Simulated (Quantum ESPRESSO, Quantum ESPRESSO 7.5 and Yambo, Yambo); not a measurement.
# Te2W (2H monolayer): G0W0 with Yambo, start to end

Wanted: ground state, empty states, screening and self-energy for Te2W (2H monolayer).

Method: PBE and many-body steps on it, plane waves, in Quantum ESPRESSO 7.5 and Yambo 5.3.0.

### 1. Set-up

The cell holds 3 atoms: 1 W and 2 Te. Cell: a = 3.563 Å, b = 3.563 Å, c = 17.000 Å, α = 90.0°, β = 90.0°, γ = 120.0°. Vacuum lies along c.

The structure was relaxed with PBE. The runs that relaxed it are not among those shown. Spin-orbit coupling is left out unless a step names it.

### 2. Ground state

This step: Quantum ESPRESSO 7.5; DFT, PBE, plane waves, norm-conserving pseudopotentials.

The ground-state density comes first.

Input file pw.in:

```
&control
  calculation = 'scf'
  prefix = 'x'
  outdir = 'o'
  pseudo_dir = 'pseudo'
/
&system
  ibrav = 0
  nat = 3
  ntyp = 2
  ecutwfc = 88.0
  nbnd = 36
  force_symmorphic = .true.
/
&electrons
  conv_thr = 1e-10
  electron_maxstep = 80
  mixing_beta = 0.5
/
ATOMIC_SPECIES
  W 183.84 W.upf
  Te 127.6 Te.upf
CELL_PARAMETERS angstrom
  3.5631812421 -0.0000000000 0.0000000000
  -1.7815906210 3.0858054739 0.0000000000
  0.0000000000 0.0000000000 17.0000000000
ATOMIC_POSITIONS crystal
  W 0.3333333333 0.6666666667 0.5000000000
  Te 0.6666666667 0.3333333333 0.6068176499
  Te 0.6666666667 0.3333333333 0.3931823501
K_POINTS automatic
  12 12 1 0 0 0
```

Launch:

```sh
OMP_NUM_THREADS=1 mpirun -n 4 pw.x -nk 4 -in pw.in > pw.out
```

What it wrote:

```text
Program PWSCF v.7.5 starts

     This program is part of the open-source Quantum ESPRESSO suite
     for quantum simulation of materials; please cite
         "P. Giannozzi et al., J. Phys.:Condens. Matter 21 395502 (2009);
         "P. Giannozzi et al., J. Phys.:Condens. Matter 29 465901 (2017);
         "P. Giannozzi et al., J. Chem. Phys. 152 154105 (2020);
     in publications or presentations arising from this work. More details at
     Message from routine setup:
     using ibrav=0 with symmetry is DISCOURAGED, use correct ibrav instead

     G-vector sticks info

     bravais-lattice index     =            0
     lattice parameter (alat)  =       6.7334  a.u.
     unit-cell volume          =    1261.3975 (a.u.)^3
     number of atoms/cell      =            3
     number of atomic types    =            2
     number of electrons       =        62.00
     number of Kohn-Sham states=           36
     kinetic-energy cutoff     =      88.0000  Ry
     charge density cutoff     =     352.0000  Ry
     scf convergence threshold =      1.0E-10
     mixing beta               =       0.5000
     number of iterations used =            8  plain     mixing
     Exchange-correlation= PBE
                           (   1   4   3   4   0   0   0)

     celldm(1)=   6.733437  celldm(2)=   0.000000  celldm(3)=   0.000000
     celldm(4)=   0.000000  celldm(5)=   0.000000  celldm(6)=   0.000000

     crystal axes: (cart. coord. in units of alat)
               a(1) = (   1.000000  -0.000000   0.000000 )
               a(2) = (  -0.500000   0.866025   0.000000 )
               a(3) = (   0.000000   0.000000   4.771017 )

     reciprocal axes: (cart. coord. in units 2 pi/alat)
               b(1) = (  1.000000  0.577350 -0.000000 )
               b(2) = (  0.000000  1.154701 -0.000000 )
               b(3) = ( -0.000000 -0.000000  0.209599 )
     Pseudo is Norm-conserving + core correction, Zval = 14.0
     Generated using ONCVPSP code by D. R. Hamann
     Using radial grid of 1396 points,  8 beta functions with:
     Pseudo is Norm-conserving + core correction, Zval = 24.0
     Generated using ONCVPSP code by D. R. Hamann
     Using radial grid of 1294 points,  8 beta functions with:
     W                14.00   183.84000     W ( 1.00)
     Te               24.00   127.60000     Te( 1.00)

     12 Sym. Ops. (no inversion) found

   Cartesian axes

     site n.     atom                  positions (alat units)
         1        W      tau(   1) = (  -0.0000000   0.5773503   2.3855087  )
         2        Te     tau(   2) = (   0.5000000   0.2886751   2.8951376  )
         3        Te     tau(   3) = (   0.5000000   0.2886751   1.8758799  )

     number of k points=    19
                       cart. coord. in units 2pi/alat
        k(    1) = (   0.0000000   0.0000000   0.0000000), wk =   0.0138889
        k(    2) = (   0.0000000   0.0962250   0.0000000), wk =   0.0833333
        k(    3) = (   0.0000000   0.1924501   0.0000000), wk =   0.0833333
        k(    4) = (   0.0000000   0.2886751   0.0000000), wk =   0.0833333
        k(    5) = (   0.0000000   0.3849002   0.0000000), wk =   0.0833333
        k(    6) = (   0.0000000   0.4811252   0.0000000), wk =   0.0833333
        k(    7) = (   0.0000000  -0.5773503   0.0000000), wk =   0.0416667
        k(    8) = (   0.0833333   0.1443376   0.0000000), wk =   0.0833333
        k(    9) = (   0.0833333   0.2405626   0.0000000), wk =   0.1666667
        k(   10) = (   0.0833333   0.3367877   0.0000000), wk =   0.1666667
     [... 7 further rows ...]
        k(   18) = (   0.2500000   0.5292377   0.0000000), wk =   0.1666667
        k(   19) = (   0.3333333   0.5773503   0.0000000), wk =   0.0277778

     Dense  grid:   140513 G-vectors     FFT dimensions: (  45,  45, 192)

     Initial potential from superposition of free atoms

     starting charge      61.9991, renormalised to      62.0000
     Starting wfcs are   36 randomized atomic wfcs

     per-process dynamical memory:   148.2 Mb

     Self-consistent Calculation

     iteration #  1     ecut=    88.00 Ry     beta= 0.50

     Threshold (ethr) on eigenvalues was too large:
     Diagonalizing with lowered threshold

     total energy              =   -1273.64508498 Ry
     estimated scf accuracy    <       0.14896969 Ry

     iteration #  2     ecut=    88.00 Ry     beta= 0.50

     total energy              =   -1273.62019049 Ry
     estimated scf accuracy    <       0.67918985 Ry

     iteration #  3     ecut=    88.00 Ry     beta= 0.50

     total energy              =   -1273.70665451 Ry
     estimated scf accuracy    <       0.00792651 Ry

     iteration #  4     ecut=    88.00 Ry     beta= 0.50

     total energy              =   -1273.70774838 Ry
     estimated scf accuracy    <       0.00071125 Ry

     iteration #  5     ecut=    88.00 Ry     beta= 0.50

     total energy              =   -1273.70782798 Ry
     estimated scf accuracy    <       0.00005605 Ry

     iteration #  6     ecut=    88.00 Ry     beta= 0.50

     total energy              =   -1273.70784182 Ry
     estimated scf accuracy    <       0.00001327 Ry

     iteration #  7     ecut=    88.00 Ry     beta= 0.50

     total energy              =   -1273.70784187 Ry
     estimated scf accuracy    <       0.00000180 Ry

     iteration #  8     ecut=    88.00 Ry     beta= 0.50

     total energy              =   -1273.70784274 Ry
     estimated scf accuracy    <       0.00000122 Ry

     iteration #  9     ecut=    88.00 Ry     beta= 0.50

     total energy              =   -1273.70784270 Ry
     estimated scf accuracy    <       0.00000023 Ry

     iteration # 10     ecut=    88.00 Ry     beta= 0.50

     total energy              =   -1273.70784277 Ry
     estimated scf accuracy    <          8.0E-09 Ry

     iteration # 11     ecut=    88.00 Ry     beta= 0.50

     total energy              =   -1273.70784277 Ry
     estimated scf accuracy    <          3.4E-09 Ry

     iteration # 12     ecut=    88.00 Ry     beta= 0.50

     End of self-consistent calculation

          k = 0.0000 0.0000 0.0000 ( 17489 PWs)   bands (ev):

  -156.3915-156.3915-106.4379-106.4379-106.4379-106.4379-106.3765-106.3764
   -71.1047 -35.2972 -35.2812 -35.2812 -33.7290 -33.7290 -33.7190 -33.7190
   -33.6732 -33.6732 -33.6637 -33.6623 -33.6623 -33.6554 -10.0617  -8.9131
    -2.6471   0.9335   1.0931   1.0931   1.9904   1.9904   2.3958   5.9124
     5.9124   6.1724   6.1724   6.7373

          k = 0.0000 0.0962 0.0000 ( 17521 PWs)   bands (ev):

  -156.3915-156.3915-106.4379-106.4379-106.4379-106.4379-106.3765-106.3764
   -71.1045 -35.2982 -35.2866 -35.2829 -33.7280 -33.7278 -33.7198 -33.7186
   -33.6736 -33.6723 -33.6649 -33.6617 -33.6613 -33.6546  -9.9629  -8.8489
    -2.5328   0.7856   0.8274   1.1736   1.8467   1.9988   2.3847   5.5687
     5.6073   5.9779   6.0294   6.9699

          k = 0.0000 0.1925 0.0000 ( 17517 PWs)   bands (ev):

  -156.3915-156.3915-106.4380-106.4380-106.4379-106.4379-106.3765-106.3764
   -71.1040 -35.3014 -35.3010 -35.2875 -33.7250 -33.7248 -33.7213 -33.7164
   -33.6737 -33.6693 -33.6678 -33.6604 -33.6586 -33.6529  -9.6759  -8.6631
    -2.2080   0.1390   0.4065   1.3992   1.5009   1.8387   2.2872   4.8484
     5.1750   5.5380   6.2869   7.2932

          k = 0.0000 0.2887 0.0000 ( 17561 PWs)   bands (ev):

     [... further k-points ...]

     highest occupied, lowest unoccupied level (ev):     2.9039    3.9555

!    total energy              =   -1273.70784277 Ry
     estimated scf accuracy    <          1.9E-11 Ry

     The total energy is the sum of the following terms:
     one-electron contribution =   -3679.23478734 Ry
     hartree contribution      =    1800.70475183 Ry
     xc contribution           =    -177.81942052 Ry
     ewald contribution        =     782.64161325 Ry

     convergence has been achieved in  12 iterations

     XML data file, charge density, pseudopotentials, collected wavefunctions

=------------------------------------------------------------------------------=
   JOB DONE.
=------------------------------------------------------------------------------=
```

Elapsed: 92 s, on 4 MPI ranks of Arm Neoverse V1, shared host; peak memory 0.9 GiB.

Numbers from this step:

* total energy: -17329.6780 eV
* gap: 1.052 eV
* k of the valence top: 0.3333, 0.3333, 0
* k of the conduction bottom: 0.3333, 0.3333, 0
* least direct gap: 1.052 eV

The gap is direct, at (0.333, 0.333, 0.000).

### 3. Bands along the symmetry lines

The cheap functional maps the bands first; the places of the edges decide which points the dearer methods must see.

Input file pw.in:

```
&control
  calculation = 'bands'
  prefix = 'x'
  outdir = 'o'
  pseudo_dir = 'pseudo'
/
&system
  ibrav = 0
  nat = 3
  ntyp = 2
  ecutwfc = 88.0
  nbnd = 37
  force_symmorphic = .true.
/
&electrons
  conv_thr = 1e-9
  electron_maxstep = 80
  diago_full_acc = .true.
  diago_thr_init = 5e-6
/
ATOMIC_SPECIES
  W 183.84 W.upf
  Te 127.6 Te.upf
CELL_PARAMETERS angstrom
  3.5631812421 -0.0000000000 0.0000000000
  -1.7815906210 3.0858054739 0.0000000000
  0.0000000000 0.0000000000 17.0000000000
ATOMIC_POSITIONS crystal
  W 0.3333333333 0.6666666667 0.5000000000
  Te 0.6666666667 0.3333333333 0.6068176499
  Te 0.6666666667 0.3333333333 0.3931823501
K_POINTS crystal
  25
  0.00000000 0.00000000 0.00000000 1
  0.06250000 0.00000000 0.00000000 1
  0.12500000 0.00000000 0.00000000 1
  0.18750000 0.00000000 0.00000000 1
  0.25000000 0.00000000 0.00000000 1
  0.31250000 0.00000000 0.00000000 1
  0.37500000 0.00000000 0.00000000 1
  0.43750000 0.00000000 0.00000000 1
  0.50000000 0.00000000 0.00000000 1
  0.47916667 0.04166667 0.00000000 1
  0.45833333 0.08333333 0.00000000 1
  0.43750000 0.12500000 0.00000000 1
  0.41666666 0.16666666 0.00000000 1
  0.39583333 0.20833333 0.00000000 1
  0.37500000 0.25000000 0.00000000 1
  0.35416666 0.29166666 0.00000000 1
  0.33333333 0.33333333 0.00000000 1
  0.29166666 0.29166666 0.00000000 1
  0.25000000 0.25000000 0.00000000 1
  0.20833333 0.20833333 0.00000000 1
  0.16666666 0.16666666 0.00000000 1
  0.12500000 0.12500000 0.00000000 1
  0.08333333 0.08333333 0.00000000 1
  0.04166667 0.04166667 0.00000000 1
  0.00000000 0.00000000 0.00000000 1
```

What it wrote:

```text
[banner, memory and clock lines left out]
Program PWSCF v.7.5 starts

     Atomic positions and unit cell read from directory:
     o/x.save/

     Message from routine setup:
     using ibrav=0 with symmetry is DISCOURAGED, use correct ibrav instead

     G-vector sticks info

     bravais-lattice index     =            0
     lattice parameter (alat)  =       6.7334  a.u.
     unit-cell volume          =    1261.3975 (a.u.)^3
     number of atoms/cell      =            3
     number of atomic types    =            2
     number of electrons       =        62.00
     number of Kohn-Sham states=           37
     kinetic-energy cutoff     =      88.0000  Ry
     charge density cutoff     =     352.0000  Ry
     Exchange-correlation= PBE
                           (   1   4   3   4   0   0   0)

     celldm(1)=   6.733437  celldm(2)=   0.000000  celldm(3)=   0.000000
     celldm(4)=   0.000000  celldm(5)=   0.000000  celldm(6)=   0.000000

     crystal axes: (cart. coord. in units of alat)
               a(1) = (   1.000000  -0.000000   0.000000 )
               a(2) = (  -0.500000   0.866025   0.000000 )
               a(3) = (   0.000000   0.000000   4.771017 )

     reciprocal axes: (cart. coord. in units 2 pi/alat)
               b(1) = (  1.000000  0.577350 -0.000000 )
               b(2) = (  0.000000  1.154701 -0.000000 )
               b(3) = ( -0.000000 -0.000000  0.209599 )
     Pseudo is Norm-conserving + core correction, Zval = 14.0
     Generated using ONCVPSP code by D. R. Hamann
     Using radial grid of 1396 points,  8 beta functions with:
     Pseudo is Norm-conserving + core correction, Zval = 24.0
     Generated using ONCVPSP code by D. R. Hamann
     Using radial grid of 1294 points,  8 beta functions with:
     W                14.00   183.84000     W ( 1.00)
     Te               24.00   127.60000     Te( 1.00)

     12 Sym. Ops. (no inversion) found

   Cartesian axes

     site n.     atom                  positions (alat units)
         1        W      tau(   1) = (  -0.0000000   0.5773503   2.3855087  )
         2        Te     tau(   2) = (   0.5000000   0.2886751   2.8951376  )
         3        Te     tau(   3) = (   0.5000000   0.2886751   1.8758799  )

     number of k points=    25
                       cart. coord. in units 2pi/alat
        k(    1) = (   0.0000000   0.0000000   0.0000000), wk =   0.0800000
        k(    2) = (   0.0625000   0.0360844   0.0000000), wk =   0.0800000
        k(    3) = (   0.1250000   0.0721688   0.0000000), wk =   0.0800000
[...]
[... 13 further rows ...]
        k(   24) = (   0.0416667   0.0721688   0.0000000), wk =   0.0800000
        k(   25) = (   0.0000000   0.0000000   0.0000000), wk =   0.0800000

     Dense  grid:   140513 G-vectors     FFT dimensions: (  45,  45, 192)

     The potential is recalculated from file :
     o/x.save/charge-density

     Starting wfcs are   36 randomized atomic wfcs +    1 random wfcs

     Band Structure Calculation

     End of band structure calculation

          k = 0.0000 0.0000 0.0000 ( 17489 PWs)   bands (ev):

  -156.3915-156.3915-106.4379-106.4379-106.4379-106.4379-106.3765-106.3764
   -71.1047 -35.2972 -35.2812 -35.2812 -33.7290 -33.7290 -33.7190 -33.7190
   -33.6732 -33.6732 -33.6637 -33.6623 -33.6623 -33.6554 -10.0617  -8.9131
    -2.6471   0.9335   1.0931   1.0931   1.9904   1.9904   2.3958   5.9124
     5.9124   6.1724   6.1724   6.7373   7.3543

          k = 0.0625 0.0361 0.0000 ( 17517 PWs)   bands (ev):

  -156.3915-156.3915-106.4379-106.4379-106.4379-106.4379-106.3765-106.3764
[...]
5.8064   5.9806   6.0592   6.8974   7.4234

          k = 0.1250 0.0722 0.0000 ( 17521 PWs)   bands (ev):

  -156.3915-156.3915-106.4380-106.4380-106.4379-106.4379-106.3765-106.3764
[...]
5.3226   5.7728   6.1512   7.1218   7.6194

[...]
k = 0.0417 0.0722 0.0000 ( 17518 PWs)   bands (ev):

  -156.3915-156.3915-106.4379-106.4379-106.4379-106.4379-106.3765-106.3764
[...]
5.7207   6.0028   6.0158   6.9324   7.4460

          k = 0.0000 0.0000 0.0000 ( 17489 PWs)   bands (ev):

  -156.3915-156.3915-106.4379-106.4379-106.4379-106.4379-106.3765-106.3764
[...]
-33.6732 -33.6732 -33.6637 -33.6623 -33.6623 -33.6554 -10.0617  -8.9131
    -2.6471   0.9335   1.0931   1.0931   1.9904   1.9904   2.3958   5.9124
     5.9124   6.1724   6.1724   6.7373   7.3543

     XML data file, pseudopotentials, collected wavefunctions
```

Elapsed: 26 s, on 4 MPI ranks; peak memory 0.64 GiB; 1.7 min of CPU time.

This step gave:

| Item | Value |
| --- | --- |
| gap | 1.052 eV |
| k of the valence top | 0.3333, 0.3333, 0 |
| k of the conduction bottom | 0.3333, 0.3333, 0 |
| least direct gap | 1.052 eV |

The gap is 1.052 eV, as in the run before at this level.

The electronic bands at the labelled points (eV, zero at the top of the highest filled band):

```tsv
point	band 28	band 29	band 30	band 31	band 32	band 33	band 34	band 35
Γ	-1.81	-0.91	-0.91	-0.51	3.01	3.01	3.27	3.27
halfway	-1.80	-1.41	-1.18	-0.89	1.58	2.18	2.37	3.63
M	-2.44	-1.81	-0.97	-0.56	1.70	2.02	2.88	3.39
halfway	-2.87	-2.46	-1.80	-0.31	1.55	2.25	2.61	3.54
K	-3.20	-3.17	-1.89	0.00	1.05	2.07	2.79	4.20
halfway	-2.64	-1.71	-1.08	-0.63	1.34	1.94	2.13	3.65
Γ	-1.81	-0.91	-0.91	-0.51	3.01	3.01	3.27	3.27
```

[end of part 1 of 3]

[Paths, hosts, dates, memory and timing lines, banners, echoed tables and standing remarks are left out of the program output.]

[Logs are printed without paths, hosts, clocks, repeated set-up lines and the standing remarks that a program may print on its own settings, such as how far it seeks lower states.]

[Runs of the session that timed out or met a known fault of the program may be left out.]

[Hosts, paths, dates, database ids (printed as entryN), source tags and the programs' standing remarks are cut or masked in the printed files.]
